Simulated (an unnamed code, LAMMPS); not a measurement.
# Glassy 70SiO2-12CaO-18Li2O (mol %) (95 atoms) in motion, part 3 of 3

How do the atoms of glassy 70SiO2-12CaO-18Li2O (mol %) (95 atoms) move, and what local order do they keep?

unnamed code; Kohn-Sham DFT, PBE, PAW (set soft_2), plane waves.

The cell: 23 Si, 4 Ca, 12 Li and 56 O. The quench rate of 50 K/ps far exceeds what a furnace or splat quench reaches. The starting topology of bonds comes from the classical model. Only the Γ point is sampled, in a cell whose shortest periodic width is 11 Å.

So far, density (g/cm³): step 5 (distances and neighbours late in the run) 2.43.

**6. Single point at the last frame**

The last frame is solved once more, with the analyses that the dynamics left out.

File input.yaml:

```yaml
crystal:
  lattice:
    - [10.69286, 0.0, 0.0]
    - [0.0, 10.69286, 0.0]
    - [0.0, 0.0, 10.69286]
  atoms:
    - { symbol: Si, position: [0.44862, 0.28232, 0.75041] }
    - { symbol: Si, position: [0.67301, 0.11534, 0.87026] }
    - { symbol: Si, position: [0.21662, 0.14684, 0.11133] }
    - { symbol: Si, position: [0.67282, 0.25429, 0.27296] }
    - { symbol: Si, position: [0.37997, 0.83446, 0.80155] }
    - { symbol: Si, position: [0.43176, 0.31967, 0.1727] }
    - { symbol: Si, position: [0.92854, 0.85357, 0.89625] }
    - { symbol: Si, position: [0.78078, 0.59913, 0.91777] }
    - { symbol: Si, position: [0.62498, 0.25065, 0.54577] }
    - { symbol: Si, position: [0.22711, 0.05906, 0.38513] }
    - { symbol: Si, position: [0.77378, 0.95198, 0.66021] }
    - { symbol: Si, position: [0.13624, 0.32207, 0.4609] }
    - { symbol: Si, position: [0.76331, 0.53086, 0.20899] }
    - { symbol: Si, position: [0.13024, 0.69608, 0.79402] }
    - { symbol: Si, position: [0.20193, 0.7374, 0.19303] }
    - { symbol: Si, position: [0.51938, 0.47055, 0.92933] }
    - { symbol: Si, position: [0.24433, 0.08592, 0.81308] }
    - { symbol: Si, position: [0.43427, 0.72797, 0.04432] }
    - { symbol: Si, position: [0.62669, 0.71297, 0.67339] }
    - { symbol: Si, position: [0.37681, 0.81033, 0.41624] }
    - { symbol: Si, position: [0.0516, 0.49366, 0.24071] }
    - { symbol: Si, position: [0.04042, 0.45737, 0.93901] }
    - { symbol: Si, position: [0.62896, 0.77516, 0.27531] }
    - { symbol: Ca, position: [0.05932, 0.91452, 0.61422] }
    - { symbol: Ca, position: [0.95337, 0.96241, 0.23765] }
    - { symbol: Ca, position: [0.94435, 0.22502, 0.7228] }
    - { symbol: Ca, position: [0.4099, 0.47849, 0.4807] }
    - { symbol: Li, position: [0.17476, 0.61475, 0.5379] }
    - { symbol: Li, position: [0.74206, 0.94001, 0.07144] }
    - { symbol: Li, position: [0.68618, 0.00538, 0.39203] }
    - { symbol: Li, position: [0.86825, 0.16003, 0.46667] }
    - { symbol: Li, position: [0.10814, 0.9408, 0.01465] }
    - { symbol: Li, position: [0.20113, 0.40201, 0.71684] }
    - { symbol: Li, position: [0.78022, 0.35567, 0.93754] }
    - { symbol: Li, position: [0.68963, 0.52034, 0.45865] }
    - { symbol: Li, position: [0.94208, 0.13188, 0.97553] }
    - { symbol: Li, position: [0.47154, 0.00945, 0.57391] }
    - { symbol: Li, position: [0.48045, 0.00677, 0.0694] }
    - { symbol: Li, position: [0.69072, 0.45369, 0.70949] }
    - { symbol: O, position: [0.90738, 0.95263, 0.00323] }
    - { symbol: O, position: [0.48804, 0.61769, 0.95438] }
    - { symbol: O, position: [0.00887, 0.27988, 0.53351] }
    - { symbol: O, position: [0.34564, 0.69105, 0.49417] }
    - { symbol: O, position: [0.11803, 0.37693, 0.32184] }
    - { symbol: O, position: [0.42909, 0.42407, 0.81229] }
    - { symbol: O, position: [0.06373, 0.13574, 0.11249] }
    - { symbol: O, position: [0.28008, 0.06874, 0.23418] }
    - { symbol: O, position: [0.06323, 0.46722, 0.08713] }
    - { symbol: O, position: [0.32534, 0.97086, 0.75283] }
    - { symbol: O, position: [0.40172, 0.39926, 0.29314] }
    - { symbol: O, position: [0.68388, 0.62242, 0.31509] }
    - { symbol: O, position: [0.59287, 0.58598, 0.60063] }
    - { symbol: O, position: [0.07428, 0.82186, 0.87451] }
    - { symbol: O, position: [0.0992, 0.83137, 0.14693] }
    - { symbol: O, position: [0.66601, 0.46205, 0.89367] }
    - { symbol: O, position: [0.59987, 0.10731, 0.5135] }
    - { symbol: O, position: [0.11661, 0.55988, 0.85483] }
    - { symbol: O, position: [0.41969, 0.85117, 0.94962] }
    - { symbol: O, position: [0.90358, 0.52132, 0.2727] }
    - { symbol: O, position: [0.71642, 0.8178, 0.6004] }
    - { symbol: O, position: [0.27813, 0.72335, 0.78958] }
    - { symbol: O, position: [0.30199, 0.80864, 0.28237] }
    - { symbol: O, position: [0.77249, 0.14361, 0.2991] }
    - { symbol: O, position: [0.74373, 0.30216, 0.62635] }
    - { symbol: O, position: [0.63775, 0.32865, 0.40911] }
    - { symbol: O, position: [0.3034, 0.67106, 0.09368] }
    - { symbol: O, position: [0.31078, 0.21558, 0.756] }
    - { symbol: O, position: [0.53358, 0.77543, 0.15161] }
    - { symbol: O, position: [0.72593, 0.3838, 0.20371] }
    - { symbol: O, position: [0.86657, 0.0213, 0.56985] }
    - { symbol: O, position: [0.23433, 0.19566, 0.45405] }
    - { symbol: O, position: [0.87642, 0.72039, 0.94142] }
    - { symbol: O, position: [0.54071, 0.21197, 0.20347] }
    - { symbol: O, position: [0.7456, 0.87057, 0.26501] }
    - { symbol: O, position: [0.50396, 0.79325, 0.71991] }
    - { symbol: O, position: [0.13457, 0.61906, 0.27048] }
    - { symbol: O, position: [0.48823, 0.39695, 0.05338] }
    - { symbol: O, position: [0.10458, 0.06993, 0.76811] }
    [... 11 atom lines left out ...]
    - { symbol: O, position: [0.53576, 0.82044, 0.39394] }
    - { symbol: O, position: [0.73964, 0.59743, 0.07616] }
    - { symbol: O, position: [0.62903, 0.0251, 0.98585] }
    - { symbol: O, position: [0.69798, 0.66816, 0.8012] }
    - { symbol: O, position: [0.20749, 0.42376, 0.54614] }
    - { symbol: O, position: [0.05504, 0.32403, 0.87784] }
kpoints:
  mp_grid: { grid: [1, 1, 1] }
hamiltonian:
  xc: pbe
scf:
  occupations: { method: fixed }
output:
  forces: true
  stress: true
  populations: true
  dos:
    method: { smearing: { sigma: 0.08 } }
    de: 0.1
    projected: { site_lists: { Ca: [Ca], Li: [Li], O: [O], Si: [Si] } }
  eigenvalues: true
  write_density: true
  write_potential: true
  volumetric_format: npy
```

Launch:

```console
$ dft run input.yaml --threads 4 --pin off --max-ram 8192MiB --backend cpu --events-out ev --progress --plain --runs-dir out
```

Numbers of over 12 decimals in the logs are rounded to 6 here.

Output:

```text
[...]
Crystal: 95 atoms, lattice volume = 1222.592 Å³
Basis set: ecut = 420 eV, 23847 PW (Γ), exchange–correlation on 144×144×144 points (8 copies of the dense FFT grid, shifted against one another)
Bands: 347, of which v1, the nominal top of the filled ones, is band 252 counted from 1 (251 counted from 0)
Symmetry: 1 space group operations
[...]
k-points: 1
[...]
SCF iter   1: F=—  HF=-56231.696332 eV  |F-HF|=—  |Δ(HF+E_count)|=         —  Δρ=1.91e-3  dr2=4.92e-2  ethr=1.77e-3  ⟨swp⟩=5.0  Hψ=1342  notcnv=0  defer=93
[...]
SCF iter   9: F=-56231.709833 eV  HF=-56231.709833 eV  |F-HF|=6.39e-9  |Δ(HF+E_count)|=  2.69e-10  Δρ=1.13e-6  dr2=1.75e-8  ethr=1.98e-11  ⟨swp⟩=20.0  Hψ=3406  notcnv=0
SCF 1 converged in 9 iterations: F = -56231.709833 eV  dr2 = 1.75e-8
[...]
SCF converged after 9 iterations
Free energy (F): -56231.709833 eV
[...]
Internal energy: -56231.709833 eV  (E = F + TS)
E sigma→0 (E₀):  -56231.709833 eV
Fermi energy:    3.614655 eV
[...]
--- Forces (eV/Å), atoms counted from 1 ---
  atom   1  Si    -0.11623007     0.08575930     1.52622892
  atom   2  Si    -2.52505283    -2.42418159    -0.11646414
  atom   3  Si    -0.76926429    -0.61673894    -0.30451816
  atom   4  Si     0.22673149     0.59509478     0.98374198
  atom   5  Si     1.32521777    -0.61038839    -0.32298015
  atom   6  Si    -0.45090702     1.12089062     0.31060416
  atom   7  Si    -1.87713885    -1.46858680     0.40011075
  atom   8  Si    -1.09976455     1.43696378     1.11458927
  atom   9  Si     1.23663285    -0.02410455    -0.66628604
  atom  10  Si     0.95884143    -0.96462882    -1.33442377
  atom  11  Si    -0.52693019    -2.03819529     0.66336727
  atom  12  Si    -0.68136824    -1.67109747     1.69152521
  atom  13  Si    -0.18134038     0.45332255     0.22837148
  atom  14  Si    -0.60479114     1.37249726    -0.45666200
[...]
atom  94  O      1.05988383     1.44760250     0.59496311
  atom  95  O      0.57259742    -0.63116313    -0.67965137
  max |Σ_I F_I| component: 6.10e-5 eV/Å
--- Stress (GPa, compression-positive) ---
        0.142807       0.942278      -0.379055
        0.942280      -1.237404      -0.105049
       -0.379057      -0.105051      -0.675440
  P = ⅓ Tr σ = -0.5900 GPa (-5.900 kbar)
--- Band table (eV) ---
[...]
--- Löwdin populations: 95 sites ---
  site symbol       q [e]
     0     Si      2.3005
     1     Si      2.3680
     2     Si      2.3759
[...]
94      O      6.9747
  spilling = 0.013102 (of n_electrons = 504.000000)
```

It took 17 s on 4 threads of Arm Neoverse V2, shared host; peak memory 1.5 GiB.

The run gave:

* free energy: -56231.7098 eV
* free energy per atom: -591.9127 eV/atom
* SCF cycles: 9
* pressure: -0.59 GPa
* r.m.s. force component: 0.72 eV/Å
* longest force: 3.502 eV/Å
* Fermi energy: 3.615 eV
* gap (highest filled to lowest empty level): 3.776 eV
* spilling of the projection: 0.0131

Neighbours are counted within 2.16 Å (O-Si), 2.43 Å (O-Li), 3.12 Å (O-Ca), the cutoffs taken from the dynamics.

Length of the force by element and coordination:

| element | coordination | atoms | mean length of the force (eV/Å) | spread | least | most |
| --- | --- | --- | --- | --- | --- | --- |
| Ca | all | 4 | 0.648 | 0.104 | 0.560 | 0.823 |
| Li | all | 12 | 0.508 | 0.305 | 0.173 | 1.21 |
| Li | 2 | 2 | 0.263 | 0.0892 | 0.173 | 0.352 |
| Li | 3 | 9 | 0.585 | 0.314 | 0.193 | 1.21 |
| Li | 5 | 1 | 0.309 | 0 | 0.309 | 0.309 |
| O | all | 56 | 0.980 | 0.539 | 0.168 | 2.84 |
| O | 2 | 27 | 0.939 | 0.534 | 0.169 | 2.84 |
| O | 3 | 18 | 0.856 | 0.427 | 0.228 | 1.58 |
| O | 4 | 10 | 1.26 | 0.622 | 0.348 | 2.41 |
| O | 5 | 1 | 1.51 | 0 | 1.51 | 1.51 |
| Si | all | 23 | 1.64 | 0.656 | 0.412 | 3.50 |
| Si | 4 | 22 | 1.62 | 0.663 | 0.412 | 3.50 |
| Si | 5 | 1 | 2.13 | 0 | 2.13 | 2.13 |

Löwdin charges by element and coordination (they lack the spilled electrons, 0.070 e an atom on average):

| element | coordination | atoms | mean charge (e) | spread | least | most |
| --- | --- | --- | --- | --- | --- | --- |
| Ca | all | 4 | 1.77 | 0.0094 | 1.76 | 1.78 |
| Li | all | 12 | 0.792 | 0.016 | 0.762 | 0.812 |
| Li | 2 | 2 | 0.808 | 0.0039 | 0.805 | 0.812 |
| Li | 3 | 9 | 0.789 | 0.0163 | 0.762 | 0.810 |
| Li | 5 | 1 | 0.791 | 0 | 0.791 | 0.791 |
| O | all | 56 | -0.870 | 0.0947 | -1.06 | -0.768 |
| O | 2 | 27 | -0.805 | 0.0509 | -0.988 | -0.768 |
| O | 3 | 18 | -0.910 | 0.0882 | -1.02 | -0.793 |
| O | 4 | 10 | -0.958 | 0.0711 | -1.06 | -0.832 |
| O | 5 | 1 | -1.02 | 0 | -1.02 | -1.02 |
| Si | all | 23 | 1.68 | 0.0435 | 1.58 | 1.77 |
| Si | 4 | 22 | 1.68 | 0.0444 | 1.58 | 1.77 |
| Si | 5 | 1 | 1.67 | 0 | 1.67 | 1.67 |

Density of states as counts of states in windows of 1 eV (from the Fermi level), total and the larger projections:

| from (eV) | to (eV) | total | O p | Si p |
| --- | --- | --- | --- | --- |
| -14 | -10 | 0.0 | 0.0 | 0.0 |
| -10 | -9 | 9.8 | 6.4 | 0.5 |
| -9 | -8 | 11.9 | 8.0 | 1.0 |
| -8 | -7 | 15.5 | 11.0 | 1.9 |
| -7 | -6 | 21.4 | 16.1 | 4.0 |
| -6 | -5 | 20.6 | 15.9 | 3.4 |
| -5 | -4 | 42.5 | 34.3 | 4.2 |
| -4 | -3 | 56.1 | 49.1 | 3.1 |
| -3 | -2 | 65.0 | 60.2 | 1.8 |
| -2 | -1 | 62.1 | 58.9 | 1.2 |
| -1 | 0 | 29.5 | 28.2 | 0.5 |
| 0 | 1 | 1.5 | 1.4 | 0.0 |
| 1 | 3 | 0.0 | 0.0 | 0.0 |
| 3 | 4 | 2.0 | 0.0 | 0.0 |
| 4 | 5 | 0.0 | 0.0 | 0.0 |

The curve was stored every 0.100 eV, coarse against its broadening of 0.08 eV, so these counts are rough.

With fixed occupations the program's Fermi level is the highest filled level; weight inside the gap is the broadening of levels at its edges.

Between -26 and -14 eV lie 136 more states.

The stored curve holds about 472 of the 504 electrons; the rest, give or take the few that broadening carries across the Fermi level, lie in deeper levels below its range.

The levels nearest the highest filled one (over half full), pooled over k-points and spins:

| level less the highest filled one (eV) | occupation |
| --- | --- |
| -0.590 | 2 |
| -0.570 | 2 |
| -0.394 | 2 |
| -0.385 | 2 |
| -0.204 | 2 |
| 0 | 2 |
| 3.78 | 0 |
| 5.14 | 0 |
| 5.23 | 0 |
| 5.28 | 0 |
| 5.46 | 0 |
| 5.59 | 0 |

Valence density in the ac plane at fractional y = 0.462, with atoms of Si and Ca and Li and O within 0.2 Å of it. It is the smooth field of the valence electrons, not physical close to the nuclei.

Ten steps, logarithmic in the rise over the least value, from '_' (0.0 e/Å³) to '@' (6.8 e/Å³), each cell a mean:
```
--------::..____________::--==------==++++==--::::==++++++==
--..::--::..__________..::----..::==**%%@@##++--==**%%%%##++
------==--::..______..--==++++----++##@@@@%%++--==##%%%%##==
::--------::..____..::++####**==--==++##%%**==::::==****==--
....::::::..______..--**%%%%##==::::::--==--::....::::::::..
____..........______::==****++--......::++++::______________
__________::::..____..::----::..____..++@@@@++______________
__________..::..__________..________..--%%##==______________
______..::------::..____________..............______________
______::--****++==::....::................__________________
____..::++##%%##++----++**++--..........____________________
____..::==**##**==--**%%@@%%**::..____......________________
____....::======----**%%@@@@##--..__....::::________________
____......::::......==##%%##++::____....::..________________
....::::::....____..::======::..____........________......__
::--====--::..____..--======::..________..........::------::
----==++==::..____::==++**++--..______....::::::::--++**++==
------==--::..____..--++++==--..______..--======--==****++==
--::----::..______..::------::..____..::==++++++======++====
==++++==::..________............______::--++++==--::::::::--
++##%%**==..____________..::::::....__..::------::........--
##@@@@%%++::__________..::--====--::..__....::....______..--
**%%@@##==..__________..::==****==::..__..........____....--
++****++--..__________..::==++++==--::::::..........::::::--
```
Columns run along a (10.7 Å), rows up along c (10.7 Å). Atoms in or near the plane, at fractional coordinates: Si at (0.52, 0.93), Si at (0.04, 0.94), Ca at (0.41, 0.48), Li at (0.69, 0.71), O at (0.06, 0.09), O at (0.67, 0.89).

Electrostatic potential energy in the ac plane at fractional y = 0.462, with atoms of Si and Ca and Li and O within 0.2 Å of it. With pseudopotentials it is smooth inside the atoms' cores, unlike the true potential.

Ten even steps from '0' (-44 eV) to '9' (10 eV), each cell a mean:
```
000489999999872004788899987775
000379999999850002521488862254
213689999999863014400279852256
777899999998435667743689987788
999999999997325899998899999999
999988889999778999886678999999
999987678999999999863358999999
999988888999999999864468999999
999999999999999999988889999999
999997679988888999999999999999
999994248875457899999999999999
999996468851004789988889999999
999999999840003789887788999999
999999999863236889987789999999
999999999987778999998889999999
888899999999999999999999999999
644689999998799999999888898788
200379999999899999998876787676
100379999999999999998754688886
644689999999999999998755689998
733699999999999999999888889999
500389999999999999999999999999
621599999999997789999999999999
545789999999987667899999999987
```
Columns run along a (10.7 Å; values clipped at the 3rd and 97th percentile), rows up along c (10.7 Å). Atoms in or near the plane, at fractional coordinates: Si at (0.52, 0.93), Si at (0.04, 0.94), Ca at (0.41, 0.48), Li at (0.69, 0.71), O at (0.06, 0.09), O at (0.67, 0.89).

Mean Löwdin charges: Ca +1.77, Li +0.79, O -0.87, Si +1.68 e (they miss 1.3 % of the electrons, so they add up to more than the cell's charge).

Local excerpt of 13 atoms (numbers count through the whole input) about O65, which has 4 bonded neighbours where the commonest count for O is 2; x, y, z are measured from there.

| atom | x | y | z | distance (Å) | bonds | Löwdin charge (e) | Fx | Fy | Fz (eV/Å) |
| --- | --- | --- | --- | --- | --- | --- | --- | --- | --- |
| O65 | 0.00 | 0.00 | 0.00 | 0.00 | 4 | -0.84 | -0.17 | 0.11 | 0.47 |
| Si9 | -0.14 | -0.83 | 1.46 | 1.69 | 4 | 1.58 | 1.24 | -0.02 | -0.67 |
| Si4 | 0.37 | -0.80 | -1.46 | 1.70 | 4 | 1.68 | 0.23 | 0.60 | 0.98 |
| Li35 | 0.55 | 2.05 | 0.53 | 2.19 | 3 | 0.81 | -0.11 | -0.05 | 0.35 |
| O69 | 0.94 | 0.59 | -2.20 | 2.46 | 2 | -0.79 | -0.22 | -0.52 | -0.78 |
| O64 | 1.13 | -0.28 | 2.32 | 2.60 | 3 | -0.99 | -0.44 | -0.15 | 0.21 |
| O81 | -1.53 | -0.17 | 2.13 | 2.63 | 3 | -0.83 | -0.40 | -0.12 | 0.14 |
| O56 | -0.41 | -2.37 | 1.12 | 2.65 | 3 | -0.98 | -0.06 | -0.33 | -0.27 |
| O63 | 1.44 | -1.98 | -1.18 | 2.72 | 4 | -0.97 | -0.19 | 0.25 | -0.15 |
| O73 | -1.04 | -1.25 | -2.20 | 2.73 | 2 | -0.79 | 0.42 | -0.39 | -0.12 |
| O50 | -2.52 | 0.76 | -1.24 | 2.91 | 2 | -0.99 | 0.22 | 0.45 | 0.33 |
| Ca27 | -2.44 | 1.60 | 0.77 | 3.01 | 6 | 1.77 | 0.05 | 0.36 | -0.42 |
| Li31 | 2.46 | -1.80 | 0.62 | 3.12 | 3 | 0.76 | 0.41 | 0.65 | -0.26 |

The column of bonds counts only the pairs O-Si within 2.16 Å, O-Li within 2.43 Å, O-Ca within 3.12 Å; other neighbours, such as metal atoms beside each other in a compound, aren't counted, and periodic images can show an atom twice.

**7. Results**

- mean temperature, second half: 323.2 K
- temperature swing, second half: 28.61 K
- free energy per atom: -591.9127 eV/atom
- pressure: -0.59 GPa
- r.m.s. force component: 0.72 eV/Å
- gap (highest filled to lowest empty level): 3.776 eV
- wall time of the 3 DFT runs: 37 min

Over the second half of 346 fs the temperature averages 323 K, falling from about 340 to 290 K (means over the first and last quarter of that half). The count of bonds goes from 153 in the first frame to 153 in the last, by one set of cutoffs: 7 pairs passed out of them and 7 came within. The run spans 0.35 ps, too short for its means to be equilibrium values. With the cutoffs above, all Ca atoms have 6, 75 % of Li atoms have 3, 48 % of O atoms have 2 and 96 % of Si atoms have 4 bonded neighbours. 66 % of the oxygens bridge two formers (Si) and 34 % are non-bridging. The highest filled and lowest empty levels differ by 3.78 eV (at Γ alone); a semilocal functional tends to put such gaps too low. In a disordered cell it changes from sample to sample, and tail or defect levels can set it.

What to keep in mind: The starting topology of bonds comes from the classical model; in DFT 7 of its 153 bonded pairs passed out of the cutoffs and 7 came within them. The pressure of a single frame lacks the kinetic term, about 0.35 GPa here.

[Logs are printed without paths, hosts, clocks, repeated set-up lines and the standing remarks that a program may print on its own settings, such as how far it seeks lower states.]

[Hosts, paths, dates, database ids (printed as entryN), source tags and the programs' standing remarks are cut or masked in the printed files.]
